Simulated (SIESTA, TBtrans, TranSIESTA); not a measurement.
**Transport through 11 atomic layers of ZnSe(001), Se-terminated, between Au(100) leads (relaxed at zero bias, lead layers held)**

Which level of theory is enough for the transmission of 11 atomic layers of ZnSe(001), Se-terminated, between Au(100) leads (relaxed at zero bias, lead layers held)? The current runs along the third cell vector; the first and last atoms are layers of the leads.

Program: SIESTA 5.4.2, TranSIESTA 5.4.2 and TBtrans 5.4.2. Level of theory: PBE, numerical atomic orbitals (DZP), PseudoDojo norm-conserving files converted to PSML; other levels are named step by step, in the first sound run; inputs show where later runs differ. Results are calculated unless marked as measured.

## Step 1: The starting structure

The cell holds 37 atoms: 26 Au, 6 Se and 5 Zn. Its edges and angles: a = 4.170 Å, b = 4.170 Å, c = 42.255 Å, α = 90.0°, β = 90.0°, γ = 90.0°. Regions: left electrode layer, 8 atoms (8 Au); scattering region, 21 atoms (10 Au, 6 Se and 5 Zn); right electrode layer, 8 atoms (8 Au). The structure's axis is c.

## Step 2: Relaxing the channel

Contact distances set the coupling to the leads, so they are relaxed before any transport step; the lead layers are held so that they stay copies of the electrode cell.

File RELAX.fdf:

```
SystemLabel RELAX
NumberOfAtoms 37
NumberOfSpecies 3
%block ChemicalSpeciesLabel
  1 79 Au
  2 34 Se
  3 30 Zn
%endblock ChemicalSpeciesLabel
LatticeConstant 1.0 Ang
%block LatticeVectors
  4.170000 0.000000 0.000000
  0.000000 4.170000 0.000000
  0.000000 0.000000 42.254891
%endblock LatticeVectors
AtomicCoordinatesFormat Ang
%block AtomicCoordinatesAndAtomicSpecies
  0.000000 0.000000 1.042500 1
  2.085000 2.085000 1.042500 1
  2.085000 0.000000 3.127500 1
  0.000000 2.085000 3.127500 1
  0.000000 0.000000 5.212500 1
  2.085000 2.085000 5.212500 1
  2.085000 0.000000 7.297500 1
  0.000000 2.085000 7.297500 1
  0.000000 0.000000 9.382500 1
  2.085000 2.085000 9.382500 1
  2.085000 0.000000 11.467500 1
  0.000000 2.085000 11.467500 1
  0.000000 0.000000 13.086875 2
  2.085000 0.000000 14.486489 3
  2.085000 2.085000 15.886103 2
  0.000000 2.085000 17.285717 3
  0.000000 0.000000 18.685331 2
  2.085000 0.000000 20.084946 3
  2.085000 2.085000 21.484560 2
  0.000000 2.085000 22.884174 3
  0.000000 0.000000 24.283788 2
  2.085000 0.000000 25.683402 3
  2.085000 2.085000 27.083016 2
  2.085000 0.000000 28.702391 1
  0.000000 2.085000 28.702391 1
  0.000000 0.000000 30.787391 1
  2.085000 2.085000 30.787391 1
  2.085000 0.000000 32.872391 1
  0.000000 2.085000 32.872391 1
  0.000000 0.000000 34.957391 1
  2.085000 2.085000 34.957391 1
  2.085000 0.000000 37.042391 1
  0.000000 2.085000 37.042391 1
  0.000000 0.000000 39.127391 1
  2.085000 2.085000 39.127391 1
  2.085000 0.000000 41.212391 1
  0.000000 2.085000 41.212391 1
%endblock AtomicCoordinatesAndAtomicSpecies
XC.Functional GGA
XC.Authors PBE
PAO.BasisSize DZP
PAO.EnergyShift 0.01 Ry
PAO.SplitNorm 0.15
Mesh.Cutoff 250 Ry
ElectronicTemperature 800 K
Spin non-polarized
MaxSCFIterations 70
SCF.MustConverge true
SCF.DM.Tolerance 0.001
SCF.H.Tolerance 0.01 eV
SCF.Mixer.Method Pulay
SCF.Mixer.Weight 0.05
SCF.Mixer.History 10
WriteMullikenPop 1
%block kgrid.MonkhorstPack
  4 0 0 0.0
  0 4 0 0.0
  0 0 1 0.0
%endblock kgrid.MonkhorstPack
Diag.ParallelOverK true
MD.TypeOfRun Broyden
MD.Steps 16
MD.MaxForceTol 0.08 eV/Ang
MD.MaxDispl 0.15 Ang
Geometry.Must.Converge false
WriteForces true
WriteMDXmol true
%block Geometry.Constraints
  atom [1 -- 8]
  atom [30 -- 37]
%endblock Geometry.Constraints
```

Launch:

```sh
$ OMP_NUM_THREADS=1 mpirun -n 4 siesta RELAX.fdf > relax.out
```

What it wrote:

```text
[set-up: chosen lines alone; mixer, timer, moment and ruler lines and repeats of a warning are left out throughout]
                           *  WELCOME TO SIESTA  *
reinit: Reading from file RELAX.fdf
reinit: System Label: RELAX
Semicore shell(s) with  8 electrons included in the valence for Au
Semicore shell(s) with 10 electrons included in the valence for Se
Semicore shell(s) with  8 electrons included in the valence for Zn
%block PAO.Basis                 # Define Basis set
# WARNING: This information might be incomplete!
Au                    5                    # Species label, number of l-shells
 n=5   0   1                         # n, l, Nzeta
   2.437
   1.000
 n=6   0   2                         # n, l, Nzeta
   6.130      4.444
   1.000      1.000
 n=5   1   1                         # n, l, Nzeta
   2.867
   1.000
 n=6   1   1                         # n, l, Nzeta
   6.130
   1.000
 n=5   2   2                         # n, l, Nzeta
   4.668      3.122
   1.000      1.000
Se                    4                    # Species label, number of l-shells
 n=4   0   2                         # n, l, Nzeta
   4.566      3.195
   1.000      1.000
 n=4   1   2                         # n, l, Nzeta
   5.831      4.139
   1.000      1.000
 n=3   2   1                         # n, l, Nzeta
   2.360
   1.000
 n=4   2   1                         # n, l, Nzeta
   5.831
   1.000
Zn                    5                    # Species label, number of l-shells
 n=3   0   1                         # n, l, Nzeta
   2.063
   1.000
 n=4   0   2                         # n, l, Nzeta
   5.524      3.917
   1.000      1.000
 n=3   1   1                         # n, l, Nzeta
   2.281
   1.000
 n=4   1   1                         # n, l, Nzeta
   5.524
   1.000
 n=3   2   2                         # n, l, Nzeta
   3.525      2.132
   1.000      1.000
%endblock PAO.Basis
siesta: System type = bulk
initatomlists: Number of atoms, orbitals, and projectors:     37   697   848
redata: Spin configuration                          = none
redata: Mesh Cutoff                                 =   250.0000 Ry
redata: Max. number of SCF Iter                     =       70
Total number of electrons:   690.000000
siesta: k-grid: Number of k-points = 11
  [ 1 -- 8 ]
  [ 30 -- 37 ]
                        Begin Broyden opt. move =      0
Attempting to read DM from file... Failed...
InitMesh: MESH = 40 x 40 x 432 = 691200
InitMesh: Mesh cutoff (required, used) =   250.000   254.302 Ry
[...]
iscf     Eharris(eV)        E_KS(eV)     FreeEng(eV)     dDmax    Ef(eV) dHmax(eV)
   scf:    1  -152433.479321  -152817.870625  -152818.083318  1.784580  0.502496 53.319548
   scf:    2  -146949.654137  -151054.934774  -151055.446980  0.944495  0.227615320.187994
   scf:    3  -152842.799550  -152919.882597  -152920.084408  1.029296  0.082107 21.685358
   scf:    4  -153047.214884  -152990.843417  -152990.997108  0.300657 -0.646110 14.570286
   scf:    5  -153040.624420  -153019.808419  -153019.948549  0.192778 -1.150127 16.769871
   scf:    6  -153033.996084  -153029.812945  -153029.959430  0.189860 -1.600371 18.001453
   scf:    7  -153032.451867  -153031.574738  -153031.718523  0.044519 -1.655253 15.452984
   scf:    8  -153039.464464  -153036.938673  -153037.057376  0.136389 -1.760451  7.441275
   scf:    9  -153037.749165  -153037.426620  -153037.544525  0.027664 -1.681874  5.255776
   scf:   10  -153038.008151  -153037.776495  -153037.892865  0.028833 -1.657236  2.772711
   scf:   11  -153037.827384  -153037.876261  -153037.990265  0.034137 -1.701871  0.831856
   scf:   12  -153037.845044  -153037.879890  -153037.993136  0.007446 -1.704430  1.228903
[... 109 or more further cycles, with the geometry moves between them ...]
   scf:    4  -153037.980125  -153037.335524  -153037.461084  0.015501 -1.931441  8.729038
   scf:    5  -153038.735785  -153038.125506  -153038.251626  0.016186 -1.930077  5.437436
   scf:    6  -153038.751088  -153038.640418  -153038.768220  0.017193 -1.919719  0.712718
   scf:    7  -153038.635744  -153038.647476  -153038.775413  0.003924 -1.914522  0.423698
   scf:    8  -153038.652246  -153038.651428  -153038.779044  0.002482 -1.912936  0.081283
   scf:    9  -153038.650863  -153038.651354  -153038.778964  0.000970 -1.913186  0.125347
   scf:   10  -153038.650995  -153038.651464  -153038.779137  0.000806 -1.913158  0.087350
   scf:   11  -153038.650409  -153038.651357  -153038.778822  0.001037 -1.913231  0.163189
   scf:   12  -153038.651700  -153038.651578  -153038.779130  0.000348 -1.913267  0.086602
   scf:   13  -153038.651425  -153038.651595  -153038.779236  0.000491 -1.913276  0.025863
   scf:   14  -153038.651601  -153038.651598  -153038.779237  0.000018 -1.913274  0.025590
   scf:   15  -153038.651655  -153038.651634  -153038.779246  0.000163 -1.913271  0.006260
SCF Convergence by DM+H criterion
max |DM_out - DM_in|         :     0.0001626253
max |H_out - H_in|      (eV) :     0.0062601229
SCF cycle converged after 15 iterations
[...]
siesta: E_KS(eV) =          -153038.6516
[...]
Max    0.052160    constrained
[...]
outcoor: Relaxed atomic coordinates (Ang):
[...]
siesta: Final energy (eV):
siesta:  Band Struct. =  -23993.369529
siesta:       Kinetic =   55518.654320
siesta:       Hartree =   89986.244212
siesta:         Edftu =       0.000000
siesta:       Eso     =       0.000000
siesta:    Ext. field =       0.000000
siesta:         Exch. =  -24002.607259
siesta:         Corr. =   -1435.591483
siesta:     Bulk bias =       0.000000
siesta:   Exch.-corr. =  -25438.198742
siesta:  Ion-electron = -240033.255947
siesta:       Ion-ion =  -33072.095477
siesta:       Ekinion =       0.000000
siesta: D3 dispersion =       0.000000
siesta:         Total = -153038.651634
siesta:         Fermi =      -1.913271
[...]
WARNING: BASIS_ENTHALPY and BASIS_HARRIS_ENTHALPY files are deprecated. They will be removed in future releases.
[...]
Job completed
Job completed
```

Wall time 12 min (4 MPI ranks of Arm Neoverse V1, shared host); peak memory 1.2 GiB.

The steps of the relaxation:

```csv
step,energy less that of the first step (eV)
1,0.0000
2,-0.2441
3,-0.5607
4,-0.6218
5,-0.6719
6,-0.6829
7,-0.7014
8,-0.7038
9,-0.7065
```

The atoms that moved most (Å):

```
atom     dx     dy      dz  length
Au24  0.000  0.000   0.254   0.254
Au11  0.000  0.000  -0.235   0.235
Se13  0.000  0.000   0.139   0.139
Se23  0.000  0.000  -0.132   0.132
Zn14  0.000  0.000   0.125   0.125
Au26  0.000  0.000   0.121   0.121
Zn22  0.000  0.000  -0.120   0.120
Au27  0.000  0.000   0.105   0.105
```

The relaxed structure:

```cif
data_structure
_symmetry_space_group_name_H-M 'P 1'
_symmetry_Int_Tables_number 1
_cell_length_a 4.1700
_cell_length_b 4.1700
_cell_length_c 42.2549
_cell_angle_alpha 90.000
_cell_angle_beta 90.000
_cell_angle_gamma 90.000
_cell_volume 734.77
loop_
_atom_site_label
_atom_site_type_symbol
_atom_site_fract_x
_atom_site_fract_y
_atom_site_fract_z
_atom_site_occupancy
Au1 Au 0.00000 0.00000 0.02467 1
Au2 Au 0.50000 0.50000 0.02467 1
Au3 Au 0.50000 0.00000 0.07402 1
Au4 Au 0.00000 0.50000 0.07402 1
Au5 Au 0.00000 0.00000 0.12336 1
Au6 Au 0.50000 0.50000 0.12336 1
Au7 Au 0.50000 0.00000 0.17270 1
Au8 Au 0.00000 0.50000 0.17270 1
Au9 Au 0.00000 0.00000 0.22045 1
Au10 Au 0.50000 0.50000 0.22012 1
Au11 Au 0.50000 0.00000 0.26583 1
Au12 Au 0.00000 0.50000 0.26954 1
Se13 Se 0.00000 0.00000 0.31300 1
Zn14 Zn 0.50000 0.00000 0.34580 1
Se15 Se 0.50000 0.50000 0.37806 1
Zn16 Zn 0.00000 0.50000 0.41048 1
Se17 Se 0.00000 0.00000 0.44283 1
Zn18 Zn 0.50000 0.00000 0.47534 1
Se19 Se 0.50000 0.50000 0.50780 1
Zn20 Zn 0.00000 0.50000 0.54018 1
Se21 Se 0.00000 0.00000 0.57260 1
Zn22 Zn 0.50000 0.00000 0.60497 1
Se23 Se 0.50000 0.50000 0.63781 1
Au24 Au 0.50000 0.00000 0.68528 1
Au25 Au 0.00000 0.50000 0.68164 1
Au26 Au 0.00000 0.00000 0.73147 1
Au27 Au 0.50000 0.50000 0.73109 1
Au28 Au 0.50000 0.00000 0.77932 1
Au29 Au 0.00000 0.50000 0.77939 1
Au30 Au 0.00000 0.00000 0.82730 1
Au31 Au 0.50000 0.50000 0.82730 1
Au32 Au 0.50000 0.00000 0.87664 1
Au33 Au 0.00000 0.50000 0.87664 1
Au34 Au 0.00000 0.00000 0.92598 1
Au35 Au 0.50000 0.50000 0.92598 1
Au36 Au 0.50000 0.00000 0.97533 1
Au37 Au 0.00000 0.50000 0.97533 1
```

This step gave:

| Property | Result |
| --- | --- |
| free energy | -153038.7792 eV |
| Fermi energy | -1.913 eV |
| orbitals | 697 |
| largest force component on a free atom | 0.05216 eV/Å |
| geometry steps | 10 |

The path lists 9 of the run's 10 geometries; the energy of the last one is missing from the table. From the first geometry to the last the energy changes by -0.712 eV.

## Step 3: One principal layer of the lead

This step: PBE, numerical atomic orbitals (DZP), PseudoDojo norm-conserving files converted to PSML; periodic bulk run (SIESTA 5.4.2).

System of this step: principal layer of the lead. Symmetry: Fm-3m, No. 225, cubic system. Conventional cell: a = 4.170 Å, b = 4.170 Å, c = 4.170 Å, α = 90.00°, β = 90.00°, γ = 90.00°. Nearest to Au lie 12 Au at 2.95 Å.

First the electrode alone: a periodic run of one principal layer, saved for the self-energies. Its Fermi level is the reference for all that follows.

File ELEC.fdf:

```
SystemLabel ELEC
NumberOfAtoms 8
NumberOfSpecies 3
%block ChemicalSpeciesLabel
  1 79 Au
  2 34 Se
  3 30 Zn
%endblock ChemicalSpeciesLabel
LatticeConstant 1.0 Ang
%block LatticeVectors
  4.170000 0.000000 0.000000
  0.000000 4.170000 0.000000
  0.000000 0.000000 8.340000
%endblock LatticeVectors
AtomicCoordinatesFormat Ang
%block AtomicCoordinatesAndAtomicSpecies
  0.000000 0.000000 1.042500 1
  2.085000 2.085000 1.042500 1
  2.085000 0.000000 3.127500 1
  0.000000 2.085000 3.127500 1
  0.000000 0.000000 5.212500 1
  2.085000 2.085000 5.212500 1
  2.085000 0.000000 7.297500 1
  0.000000 2.085000 7.297500 1
%endblock AtomicCoordinatesAndAtomicSpecies
XC.Functional GGA
XC.Authors PBE
PAO.BasisSize DZP
PAO.EnergyShift 0.01 Ry
PAO.SplitNorm 0.15
Mesh.Cutoff 300 Ry
ElectronicTemperature 300 K
Spin non-polarized
MaxSCFIterations 200
SCF.MustConverge true
SCF.DM.Tolerance 0.0001
SCF.H.Tolerance 0.001 eV
SCF.Mixer.Method Pulay
SCF.Mixer.Weight 0.05
SCF.Mixer.History 10
WriteMullikenPop 1
%block kgrid.MonkhorstPack
  6 0 0 0.0
  0 6 0 0.0
  0 0 12 0.0
%endblock kgrid.MonkhorstPack
Diag.ParallelOverK true
TS.HS.Save true
TS.DE.Save true
```

Launch:

```sh
$ OMP_NUM_THREADS=1 mpirun -n 4 siesta ELEC.fdf > dzp.lead.out
```

What it wrote:

```text
[set-up: chosen lines alone; mixer, timer, moment and ruler lines and repeats of a warning are left out throughout]
                           *  WELCOME TO SIESTA  *
reinit: Reading from file ELEC.fdf
reinit: System Label: ELEC
Semicore shell(s) with  8 electrons included in the valence for Au
Semicore shell(s) with 10 electrons included in the valence for Se
Semicore shell(s) with  8 electrons included in the valence for Zn
%block PAO.Basis                 # Define Basis set
# WARNING: This information might be incomplete!
Au                    5                    # Species label, number of l-shells
 n=5   0   1                         # n, l, Nzeta
   2.437
   1.000
 n=6   0   2                         # n, l, Nzeta
   6.130      4.444
   1.000      1.000
 n=5   1   1                         # n, l, Nzeta
   2.867
   1.000
 n=6   1   1                         # n, l, Nzeta
   6.130
   1.000
 n=5   2   2                         # n, l, Nzeta
   4.668      3.122
   1.000      1.000
Se                    4                    # Species label, number of l-shells
 n=4   0   2                         # n, l, Nzeta
   4.566      3.195
   1.000      1.000
 n=4   1   2                         # n, l, Nzeta
   5.831      4.139
   1.000      1.000
 n=3   2   1                         # n, l, Nzeta
   2.360
   1.000
 n=4   2   1                         # n, l, Nzeta
   5.831
   1.000
Zn                    5                    # Species label, number of l-shells
 n=3   0   1                         # n, l, Nzeta
   2.063
   1.000
 n=4   0   2                         # n, l, Nzeta
   5.524      3.917
   1.000      1.000
 n=3   1   1                         # n, l, Nzeta
   2.281
   1.000
 n=4   1   1                         # n, l, Nzeta
   5.524
   1.000
 n=3   2   2                         # n, l, Nzeta
   3.525      2.132
   1.000      1.000
%endblock PAO.Basis
siesta: System type = bulk
initatomlists: Number of atoms, orbitals, and projectors:      8   152   200
redata: Spin configuration                          = none
redata: Mesh Cutoff                                 =   300.0000 Ry
redata: Max. number of SCF Iter                     =      200
Total number of electrons:   152.000000
siesta: k-grid: Number of k-points = 240
Attempting to read DM from file... Failed...
InitMesh: MESH = 48 x 48 x 90 = 207360
InitMesh: Mesh cutoff (required, used) =   300.000   321.851 Ry
[...]
iscf     Eharris(eV)        E_KS(eV)     FreeEng(eV)     dDmax    Ef(eV) dHmax(eV)
   scf:    1   -32185.910798   -32225.055074   -32225.065596  1.796731  0.693016 11.990292
   scf:    2   -32236.641173   -32230.953244   -32230.963551  0.103014  0.419524 10.613905
   scf:    3   -32260.927681   -32251.847213   -32251.854933  0.662901 -1.443272  0.136670
   scf:    4   -32251.781225   -32251.820534   -32251.828362  0.018868 -1.514937  0.263518
   scf:    5   -32251.868657   -32251.850413   -32251.858054  0.016492 -1.559256  0.049754
   scf:    6   -32251.846700   -32251.849534   -32251.857133  0.007368 -1.545263  0.079564
   scf:    7   -32251.851424   -32251.850924   -32251.858540  0.005021 -1.556453  0.006072
mix: Pulay -- inversion failed, > SVD [rank/size] 4 / 6
   scf:    8   -32251.850933   -32251.850933   -32251.858547  0.000454 -1.555685  0.001430
   scf:    9   -32251.850932   -32251.850932   -32251.858547  0.000003 -1.555665  0.001424
   scf:   10   -32251.850932   -32251.850932   -32251.858547  0.000007 -1.555657  0.001343
   scf:   11   -32251.850932   -32251.850932   -32251.858547  0.000006 -1.555649  0.001265
   scf:   12   -32251.850932   -32251.850932   -32251.858548  0.000097 -1.555519  0.000104
SCF Convergence by DM+H criterion
max |DM_out - DM_in|         :     0.0000974670
max |H_out - H_in|      (eV) :     0.0001039715
SCF cycle converged after 12 iterations
[...]
siesta: E_KS(eV) =           -32251.8509
[...]
Max    0.027535    constrained
[...]
siesta: Final energy (eV):
siesta:  Band Struct. =   -5007.516818
siesta:       Kinetic =    9241.665178
siesta:       Hartree =    5919.500859
siesta:         Edftu =       0.000000
siesta:       Eso     =       0.000000
siesta:    Ext. field =       0.000000
siesta:         Exch. =   -5336.336898
siesta:         Corr. =    -329.981047
siesta:     Bulk bias =       0.000000
siesta:   Exch.-corr. =   -5666.317945
siesta:  Ion-electron =  -22022.385210
siesta:       Ion-ion =  -19724.313815
siesta:       Ekinion =       0.000000
siesta: D3 dispersion =       0.000000
siesta:         Total =  -32251.850932
siesta:         Fermi =      -1.555519
[...]
WARNING: BASIS_ENTHALPY and BASIS_HARRIS_ENTHALPY files are deprecated. They will be removed in future releases.
[...]
Mulliken Atomic Populations:
Atom #   charge [q] valence [e]  Species
     1     0.000000   19.000000  Au
     2     0.000000   19.000000  Au
     3    -0.000000   19.000000  Au
     4     0.000000   19.000000  Au
     5    -0.000000   19.000000  Au
     6     0.000000   19.000000  Au
     7    -0.000000   19.000000  Au
     8    -0.000000   19.000000  Au
--------------------
 Total    -0.000000
[...]
Job completed
Job completed
```

Wall time 22 s (4 MPI ranks); peak memory 0.79 GiB.

Numbers from this step:

* free energy: -32251.8585 eV
* Fermi energy: -1.556 eV
* orbitals: 152
* largest coupling past the next principal layer: 0 eV

SIESTA lists orbital radii in bohr. The longest on the lead's atoms, 6.13 bohr, is 3.24 Å, so two such orbitals overlap up to 6.49 Å; the nearest atoms of layers two apart are 10.63 Å apart. The projectors of the pseudopotentials let the Hamiltonian reach a little farther than the overlap.

A principal layer may touch only the next one. The stored Hamiltonian has no element past the next layer.

(Part 1 of 4 ends here.)

[Logs are printed without paths, hosts, clocks, repeated set-up lines and the standing remarks that a program may print on its own settings, such as how far it seeks lower states.]

[Hosts, paths, dates, database ids (printed as entryN), source tags and the programs' standing remarks are cut or masked in the printed files.]

[The hand estimate by Mott's formula is printed only where it lies within 25 % of the full integral.]
